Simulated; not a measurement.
**Sr on Mo(100): change of the work function**

Aim: the work function of Mo(100) at several coverages of Sr (hollow site), and the dipole that each adsorbate carries.

Program: an electronic-structure code. Level of theory: plane-wave DFT, PBE, built-in PAW, in the first sound run; inputs show where later runs differ. Results are calculated unless marked as measured.

Most raw output is cut from this account.

## Step 1: Starting point

The cell holds 5 atoms: 5 Mo. Cell: a = 3.150 Å, b = 3.150 Å, c = 24.300 Å, α = 90.0°, β = 90.0°, γ = 90.0°. Vacuum lies along c.

Coordinates:

```cif
data_structure
_symmetry_space_group_name_H-M 'P 1'
_symmetry_Int_Tables_number 1
_cell_length_a 3.1500
_cell_length_b 3.1500
_cell_length_c 24.3000
_cell_angle_alpha 90.000
_cell_angle_beta 90.000
_cell_angle_gamma 90.000
_cell_volume 241.12
loop_
_atom_site_label
_atom_site_type_symbol
_atom_site_fract_x
_atom_site_fract_y
_atom_site_fract_z
_atom_site_occupancy
Mo1 Mo 0.00000 0.00000 0.37037 1
Mo2 Mo 0.50000 0.50000 0.43519 1
Mo3 Mo 0.00000 0.00000 0.50000 1
Mo4 Mo 0.50000 0.50000 0.56481 1
Mo5 Mo 0.00000 0.00000 0.62963 1
```

## Step 2: The clean slab

The bare slab comes first, as the zero from which every change is counted. The two lowest layers are held at bulk places and the upper ones relax. The dipole correction removes the false field that a one-sided slab makes across the periodic vacuum, so each face gets a flat vacuum level of its own.

File input.yaml:

```yaml
crystal:
  lattice:
    - [3.15, 0.0, 0.0]
    - [0.0, 3.15, 0.0]
    - [0.0, 0.0, 24.3]
  atoms:
    - { symbol: Mo, position: [0.0, 0.0, 0.3703703704] }
    - { symbol: Mo, position: [0.5, 0.5, 0.4351851852] }
    - { symbol: Mo, position: [0.0, 0.0, 0.5] }
    - { symbol: Mo, position: [0.5, 0.5, 0.5648148148] }
    - { symbol: Mo, position: [0.0, 0.0, 0.6296296296] }
kpoints:
  mp_grid: { grid: [10, 10, 1] }
hamiltonian:
  xc: pbe
scf:
  occupations: { method: fermi_dirac, width: 0.1 }
  convergence: { dr2_threshold: 1.0e-08 }
efield:
  axis: 3
  dipole_correction: true
  ramp_position: 0.97
  ramp_width: 0.06
relax:
  f_tol: 0.02
  max_steps: 60
  constraints: [{ sites: [0, 1] }]
output:
  write_potential: true
  write_density: true
  volumetric_format: npy
```

The run is started by

```bash
dft run input.yaml --threads 4 --pin off --max-ram 12288MiB --backend cpu --events-out ev --progress --plain --runs-dir out
```

Run time: 23 s. Hardware: 4 threads of Arm Neoverse V2, shared host; peak memory 0.63 GiB.

Step by step:

```tsv
step	energy less that of the first step (eV)	largest force component (eV/Å)
1	0.0000	1.2580
2	-0.0607	1.1238
3	-0.1289	0.1330
4	-0.1300	0.0740
5	-0.1311	0.0029
```

The run keeps the 8 symmetry operations that it works with, so distortions that break them were not tested.

The atoms that moved most (Å):

```tsv
atom	dx	dy	dz	length
Mo5	0.000	0.000	-0.148	0.148
Mo4	0.000	0.000	0.040	0.040
Mo3	0.000	0.000	-0.029	0.029
```

The relaxed structure:

```cif
data_structure
_symmetry_space_group_name_H-M 'P 1'
_symmetry_Int_Tables_number 1
_cell_length_a 3.1500
_cell_length_b 3.1500
_cell_length_c 24.3000
_cell_angle_alpha 90.000
_cell_angle_beta 90.000
_cell_angle_gamma 90.000
_cell_volume 241.12
loop_
_atom_site_label
_atom_site_type_symbol
_atom_site_fract_x
_atom_site_fract_y
_atom_site_fract_z
_atom_site_occupancy
Mo1 Mo 0.00000 0.00000 0.37037 1
Mo2 Mo 0.50000 0.50000 0.43519 1
Mo3 Mo 0.00000 0.00000 0.49881 1
Mo4 Mo 0.50000 0.50000 0.56648 1
Mo5 Mo 0.00000 0.00000 0.62352 1
```

This step gave:

| Property | Result |
| --- | --- |
| energy at zero smearing | -24775.8792 eV |
| work function, upper face | 3.896 eV |
| work function, lower face | 3.990 eV |
| dipole along the normal | 0.005145 e·Å |
| step between the vacuum levels | -0.09384 eV |

Running mean over 1.575 Å of the planar mean; the ramp of the sawtooth is left out. The electron's electrostatic potential energy less the Fermi level by z:

```tsv
z (Å)	electron's electrostatic potential energy less the Fermi level (eV)
3.0	3.99
3.5	3.99
4.0	3.99
4.5	3.99
5.0	3.98
5.5	3.96
6.0	3.90
6.5	3.73
7.0	3.24
7.5	1.69
8.0	-2.54
8.5	-8.21
9.0	-11.5
9.5	-12.3
10.0	-12.5
10.5	-12.7
11.0	-13.0
11.5	-13.1
12.0	-12.9
12.5	-12.3
13.0	-12.1
13.5	-12.6
14.0	-14.0
14.5	-14.5
15.0	-13.2
15.5	-9.79
16.0	-4.27
16.5	0.745
17.0	2.92
17.5	3.56
18.0	3.78
18.5	3.86
19.0	3.88
19.5	3.89
20.0	3.89
20.5	3.90
21.0	3.90
```

The relaxation took 5 steps and lowered the energy by 0.13 eV; the largest force on the free atoms ends at 0.0029 eV/Å.

The work function of the upper face is 3.90 eV.

## Step 3: Adsorbate added, k-mesh 4×4×1, coverage 0.111 ML

System of this step: Sr/Mo(100). The cell holds 46 atoms: 45 Mo and 1 Sr. Its edges and angles: a = 9.450 Å, b = 9.450 Å, c = 27.061 Å, α = 90.0°, β = 90.0°, γ = 90.0°. Vacuum lies along c.

The clean slab as it ended is repeated in the plane and the adsorbate is set on one face; the cell's size fixes the coverage, and the k-mesh shrinks with it to keep the sampling density about even. Adsorbate and upper layers relax, since the dipole depends on the height.

File input.yaml:

```yaml
crystal:
  lattice:
    - [9.45, 0.0, 0.0]
    - [0.0, 9.45, 0.0]
    - [0.0, 0.0, 27.0614713179]
  atoms:
    - { symbol: Mo, position: [0.0, 0.0, 0.3325761521] }
    - { symbol: Mo, position: [0.1666666667, 0.1666666667, 0.3907769787] }
    - { symbol: Mo, position: [0.0, 0.0, 0.4479103294] }
    - { symbol: Mo, position: [0.1666666667, 0.1666666667, 0.5086719363] }
    - { symbol: Mo, position: [0.0, 0.0, 0.5598959066] }
    - { symbol: Mo, position: [0.0, 0.3333333333, 0.3325761521] }
    - { symbol: Mo, position: [0.1666666667, 0.5, 0.3907769787] }
    - { symbol: Mo, position: [0.0, 0.3333333333, 0.4479103294] }
[... 34 atom lines left out ...]
    - { symbol: Mo, position: [0.6666666667, 0.6666666667, 0.4479103294] }
    - { symbol: Mo, position: [0.8333333333, 0.8333333333, 0.5086719363] }
    - { symbol: Mo, position: [0.6666666667, 0.6666666667, 0.5598959066] }
    - { symbol: Sr, position: [0.1666666667, 0.1666666667, 0.6674238479] }
kpoints:
  mp_grid: { grid: [4, 4, 1] }
hamiltonian:
  xc: pbe
scf:
  occupations: { method: fermi_dirac, width: 0.1 }
  convergence: { dr2_threshold: 1.0e-08 }
efield:
  axis: 3
  dipole_correction: true
  ramp_position: 0.97
  ramp_width: 0.06
relax:
  f_tol: 0.02
  max_steps: 60
  constraints:
    - { sites: [0, 1, 5, 6, 10, 11, 15, 16, 20, 21, 25, 26, 30, 31, 35, 36, 40, 41] }
output:
  bader: true
  write_potential: true
  write_density: true
  volumetric_format: npy
```

Elapsed: 37 min, on 4 threads; peak memory 9.3 GiB.

Relaxation path:

```tsv
step	energy less that of the first step (eV)	largest force component (eV/Å)
1	0.0000	1.0904
2	-0.2113	0.8460
3	-0.3580	0.4358
4	-0.4194	0.1360
5	-0.4629	0.2219
6	-0.4842	0.3870
7	-0.5835	0.1337
8	-0.5873	0.0740
9	-0.5889	0.0149
```

The run keeps the 8 symmetry operations that it works with, so distortions that break them were not tested.

The atoms that moved most (Å):

```tsv
atom	dx	dy	dz	length
Sr46	0.000	0.000	-0.624	0.624
Mo15	0.231	0.000	0.073	0.242
Mo35	0.000	0.231	0.073	0.242
Mo30	-0.231	0.000	0.073	0.242
Mo40	0.000	-0.231	0.073	0.242
Mo5	-0.134	-0.134	0.025	0.191
Mo20	0.134	-0.134	0.025	0.191
Mo10	-0.134	0.134	0.025	0.191
```

Numbers from this step:

```yaml
energy_at_zero_smearing: -226528.5752 eV
work_function_upper_face: 2.930 eV
work_function_lower_face: 3.971 eV
dipole_along_the_normal: 0.5134 e·Å
step_between_the_vacuum_levels: -1.040 eV
```

Running mean over 1.575 Å of the planar mean; the ramp of the sawtooth is left out. The electron's electrostatic potential energy less the Fermi level by z:

z (Å), electron's electrostatic potential energy less the Fermi level (eV) and a bar from the least value:
```
        4        4.0 ##############################
        5        4.0 ##############################
        6        3.9 ##############################
        7        3.2 #############################
        8       -2.5 ###################
        9      -11.5 ####
       10      -12.5 ##
       11      -13.0 #
       12      -12.8 #
       13      -12.3 ##
       14      -13.6 
       15      -13.0 #
       16       -5.0 ###############
       17        1.0 #########################
       18        1.6 ##########################
       19        2.8 ############################
       20        2.9 ############################
       21        2.9 ############################
       22        2.9 ############################
       23        2.9 ############################
```

The relaxation took 9 steps and lowered the energy by 0.59 eV; the largest force on the free atoms ends at 0.015 eV/Å.

The covered face has 2.93 eV, -0.97 eV against the clean one; the bare back face has moved by -0.02 eV, a measure of how thin the slab is.

## Step 4: The covered slab, k-mesh 5×5×1, coverage 0.25 ML

System of this step: Sr/Mo(100). The cell holds 21 atoms: 20 Mo and 1 Sr. Its edges and angles: a = 6.300 Å, b = 6.300 Å, c = 27.061 Å, α = 90.0°, β = 90.0°, γ = 90.0°. Vacuum lies along c.

Another coverage, to see how the dipoles act on each other as their distance changes.

File input.yaml:

```yaml
crystal:
  lattice:
    - [6.3, 0.0, 0.0]
    - [0.0, 6.3, 0.0]
    - [0.0, 0.0, 27.0614713179]
  atoms:
    - { symbol: Mo, position: [0.0, 0.0, 0.3325761521] }
    - { symbol: Mo, position: [0.25, 0.25, 0.3907769787] }
    - { symbol: Mo, position: [0.0, 0.0, 0.4479103294] }
    - { symbol: Mo, position: [0.25, 0.25, 0.5086719363] }
    - { symbol: Mo, position: [0.0, 0.0, 0.5598959066] }
    - { symbol: Mo, position: [0.0, 0.5, 0.3325761521] }
    - { symbol: Mo, position: [0.25, 0.75, 0.3907769787] }
    - { symbol: Mo, position: [0.0, 0.5, 0.4479103294] }
    - { symbol: Mo, position: [0.25, 0.75, 0.5086719363] }
    - { symbol: Mo, position: [0.0, 0.5, 0.5598959066] }
    - { symbol: Mo, position: [0.5, 0.0, 0.3325761521] }
    - { symbol: Mo, position: [0.75, 0.25, 0.3907769787] }
    - { symbol: Mo, position: [0.5, 0.0, 0.4479103294] }
    - { symbol: Mo, position: [0.75, 0.25, 0.5086719363] }
    - { symbol: Mo, position: [0.5, 0.0, 0.5598959066] }
    - { symbol: Mo, position: [0.5, 0.5, 0.3325761521] }
    - { symbol: Mo, position: [0.75, 0.75, 0.3907769787] }
    - { symbol: Mo, position: [0.5, 0.5, 0.4479103294] }
    - { symbol: Mo, position: [0.75, 0.75, 0.5086719363] }
    - { symbol: Mo, position: [0.5, 0.5, 0.5598959066] }
    - { symbol: Sr, position: [0.25, 0.25, 0.6674238479] }
kpoints:
  mp_grid: { grid: [5, 5, 1] }
hamiltonian:
  xc: pbe
scf:
  occupations: { method: fermi_dirac, width: 0.1 }
  convergence: { dr2_threshold: 1.0e-08 }
efield:
  axis: 3
  dipole_correction: true
  ramp_position: 0.97
  ramp_width: 0.06
relax:
  f_tol: 0.02
  max_steps: 60
  constraints: [{ sites: [0, 1, 5, 6, 10, 11, 15, 16] }]
output:
  bader: true
  dos: { projected: true, e_range: [-8, 4] }
  write_potential: true
  write_density: true
  volumetric_format: npy
  elf: true
```

It took 4.8 min on 4 threads; peak memory 4 GiB.

The steps of the relaxation:

```tsv
step	energy less that of the first step (eV)	largest force component (eV/Å)
1	0.0000	1.0128
2	-0.2238	0.8605
3	-0.3830	0.5068
4	-0.4450	0.0537
5	-0.4434	0.1013
6	-0.4460	0.0083
```

Relaxation step 5 was tried and not accepted.

Forces are held to the 8 operations that the run works with; a distortion that breaks them can't arise in this run.

The atoms that moved most (Å):

```tsv
atom	dx	dy	dz	length
Sr21	0.000	0.000	-0.585	0.585
Mo20	0.086	0.086	0.025	0.125
Mo15	0.086	-0.086	0.025	0.125
Mo10	-0.086	0.086	0.025	0.125
Mo5	-0.086	-0.086	0.025	0.125
Mo19	0.000	0.000	-0.069	0.069
Mo4	0.000	0.000	0.060	0.060
Mo3	0.010	0.010	0.006	0.015
```

Final coordinates:

```
Mo Sr
1.0
     6.30000    0.00000    0.00000
     0.00000    6.30000    0.00000
     0.00000    0.00000   27.06147
Mo Sr
20 1
Direct
  0.00000 0.00000 0.33258
  0.25000 0.25000 0.39078
  0.00156 0.00156 0.44815
  0.25000 0.25000 0.51090
  0.98629 0.98629 0.56084
  0.00000 0.50000 0.33258
  0.25000 0.75000 0.39078
  0.00156 0.49844 0.44815
  0.25000 0.75000 0.50822
  0.98629 0.51371 0.56084
  0.50000 0.00000 0.33258
  0.75000 0.25000 0.39078
  0.49844 0.00156 0.44815
  0.75000 0.25000 0.50822
  0.51371 0.98629 0.56084
  0.50000 0.50000 0.33258
  0.75000 0.75000 0.39078
  0.49844 0.49844 0.44815
  0.75000 0.75000 0.50612
  0.51371 0.51371 0.56084
  0.25000 0.25000 0.64582
```

This step gave:

| Property | Result |
| --- | --- |
| energy at zero smearing | -102648.7592 eV |
| work function, upper face | 2.191 eV |
| work function, lower face | 3.974 eV |
| dipole along the normal | 0.3911 e·Å |
| step between the vacuum levels | -1.783 eV |

The density of states has structure finer than the step of the table below, so its rows give means over 0.25 eV, whole bins alone (the curve runs from -8 to 1.56 eV). Peaks (eV: height): -3.520: 57.3, -3.430: 48.3, -3.040: 49.8, -2.710: 73.0, 1.020: 48.3, 1.140: 49.6, 1.530: 48.3.

The density of states by energy, zero at the Fermi level; means over each step:

```tsv
energy (eV)	density of states (states/eV a cell)
-6.75	0
-6.50	0.302
-6.25	1.39
-6.00	1.32
-5.75	2.27
-5.50	1.44
-5.25	1.11
-5.00	6.43
-4.75	13.7
-4.50	21.2
-4.25	20.4
-4.00	18.5
-3.75	19.1
-3.50	36.4
-3.25	28.3
-3.00	26.3
-2.75	33.0
-2.50	17.6
-2.25	27.4
-2.00	31.4
-1.75	26.3
-1.50	22.8
-1.25	26.5
-1.00	23.1
-0.75	26.1
-0.50	18.1
-0.25	20.7
0.00	32.1
0.25	18.7
0.50	19.1
0.75	27.2
1.00	33.5
1.25	33.3
```

Projected DOS per atom over height of the atomic layer and energy from the Fermi level. Layers: Mo4 Mo4 Mo4 Mo4 Mo4 Sr from below.

Ten even steps from '_' (0.00 states/eV) to '@' (2.57 states/eV), each cell a mean:
```
%%**++++==..
##++**==**::
==::--::==..
@@::--::**..
**....::++..
##--::--%%..
++------**::
++======++..
**++==++++__
==++==++--__
--**++##==__
++####**==__
..======--__
..==**==..__
..--====..__
____________
____________
____________
____________
____________
____________
____________
```
Columns: height of the atomic layer (Å) from 9 to 17.5 (not evenly spaced); rows upwards: energy from the Fermi level (eV) from -7.96 to 1.54.

Electrostatic potential energy in the ca plane at fractional y = 0.250, with atoms of Mo and Sr within 0.2 Å of it. With pseudopotentials it is smooth inside the atoms' cores, unlike the true potential.

Ten even steps from '0' (-72 eV) to '9' (8 eV), each cell a mean:
```
99999999999999999999999999999999999999999999
99999767899998767899999999999999999999999999
99997422589996323689999999999999999999999999
99996100279984000489999999999999999999999999
99996100379984000489999999999999999999999999
99997422589996323689999999999999999999999999
99999867899998767899999999999999999999999999
99999999999999999999999999999999999999999999
99999999999999999999999999999999999999999999
99999888999999888999999988889999999999999999
99998644789998645799999863478999999999999999
99997200479996201489998610047899999999999999
99996100279985100379998500027899999999999999
99997300479996201489998610047899999999999999
99998645789998645799999863478999999999999999
99999888999999888999999988889999999999999999
99999999999999999999999999999999999999999999
```
Columns run along c (16.0 Å, from fractional 0.31 to 0.90 of the cell; values clipped at the 3rd and 97th percentile), rows up along a (6.3 Å). Atoms in or near the plane, at fractional coordinates: Mo at (0.39, 0.25), Mo at (0.51, 0.25), Mo at (0.39, 0.75), Mo at (0.51, 0.75), Sr at (0.65, 0.25).

Valence density in the ca plane at fractional y = 0.250, with atoms of Mo and Sr within 0.2 Å of it. It is the smooth field of the valence electrons, not physical close to the nuclei.

Ten steps, logarithmic in the rise over the least value, from '0' (0.0 e/Å³) to '9' (6.5 e/Å³), each cell a mean:
```
22333333333333333333221110000000000000000000
12234555433334555432211100000000000000000000
12235788743336898632211100000000000000000000
12236999853347999742211000000000000000000000
12236999853347999742211000000000000000000000
12235788743336888632211100000000000000000000
12333455433334555432221100000000000000000000
22333333333333333333221110000000000000000000
22333333333333333333222111110000000000000000
22333444333333444333222234321000000000000000
12234677543334677533222467653100000000000000
12235899853336899743223577774100000000000000
12236999853336999842223677775200000000000000
12235899853336899743223577764100000000000000
12234677543334677533222467652100000000000000
22333444333333444333222234321000000000000000
22333333333333333333222111110000000000000000
```
Columns run along c (16.0 Å, from fractional 0.31 to 0.90 of the cell), rows up along a (6.3 Å). Atoms in or near the plane, at fractional coordinates: Mo at (0.39, 0.25), Mo at (0.51, 0.25), Mo at (0.39, 0.75), Mo at (0.51, 0.75), Sr at (0.65, 0.25).

ELF in the ca plane at fractional y = 0.250, with atoms of Mo and Sr within 0.2 Å of it. It is the smooth field of the valence electrons, not physical close to the nuclei.

Values, 9 rows by 16 columns, each cell a mean:
```
0.36 0.36 0.24 0.38 0.39 0.25 0.34 0.37 0.39 0.20 0.13 0.12 0.05 0.01 0.00 0.00
0.38 0.34 0.63 0.34 0.32 0.62 0.38 0.35 0.32 0.29 0.15 0.05 0.01 0.00 0.00 0.00
0.38 0.34 0.62 0.35 0.31 0.61 0.39 0.34 0.30 0.28 0.14 0.04 0.01 0.00 0.00 0.00
0.37 0.35 0.30 0.36 0.38 0.30 0.32 0.37 0.39 0.25 0.14 0.10 0.04 0.01 0.00 0.00
0.35 0.40 0.28 0.42 0.41 0.29 0.40 0.41 0.27 0.15 0.08 0.15 0.12 0.03 0.00 0.00
0.37 0.34 0.43 0.34 0.36 0.42 0.34 0.38 0.38 0.76 0.31 0.12 0.21 0.06 0.01 0.00
0.38 0.34 0.59 0.34 0.27 0.58 0.43 0.25 0.56 0.44 0.52 0.10 0.24 0.09 0.01 0.00
0.38 0.34 0.55 0.34 0.33 0.53 0.37 0.35 0.45 0.78 0.38 0.12 0.22 0.07 0.01 0.00
0.35 0.39 0.26 0.41 0.40 0.27 0.38 0.42 0.24 0.26 0.09 0.14 0.14 0.03 0.00 0.00
```
Columns run along c (16.0 Å, from fractional 0.31 to 0.90 of the cell), rows up along a (6.3 Å). Atoms in or near the plane, at fractional coordinates: Mo at (0.39, 0.25), Mo at (0.51, 0.25), Mo at (0.39, 0.75), Mo at (0.51, 0.75), Sr at (0.65, 0.25).

The relaxation took 6 steps and lowered the energy by 0.45 eV; the largest force on the free atoms ends at 0.0083 eV/Å.

By hand: a sheet of dipoles makes a step −p/(ε₀A) in the electron's potential. With e/ε₀ = 180.95 V·Å, p = 0.3911 e·Å and A = 39.69 Å², that is −180.95 × (0.3911) / 39.69 = -1.783 eV, and the two vacuum levels of the run differ by -1.783 eV.

The covered face has 2.19 eV, -1.71 eV against the clean one; the bare back face has moved by -0.02 eV, a measure of how thin the slab is.

(Continued in part 2 of 2.)

[Logs are printed without paths, hosts, clocks, repeated set-up lines and the standing remarks that a program may print on its own settings, such as how far it seeks lower states.]

[Hosts, paths, dates, database ids (printed as entryN), source tags and the programs' standing remarks are cut or masked in the printed files.]

[Maps of the electrostatic potential energy from the program leave out the sawtooth potential of an applied field or a dipole correction, so their vacuum need not be flat; planar profiles and work functions include it.]

[The density of states shown here was stored with 400 of the rows of the run's finer table, so its peaks can read low, often by over a quarter, or be missed, and its means over a window can be off by a tenth or more.]
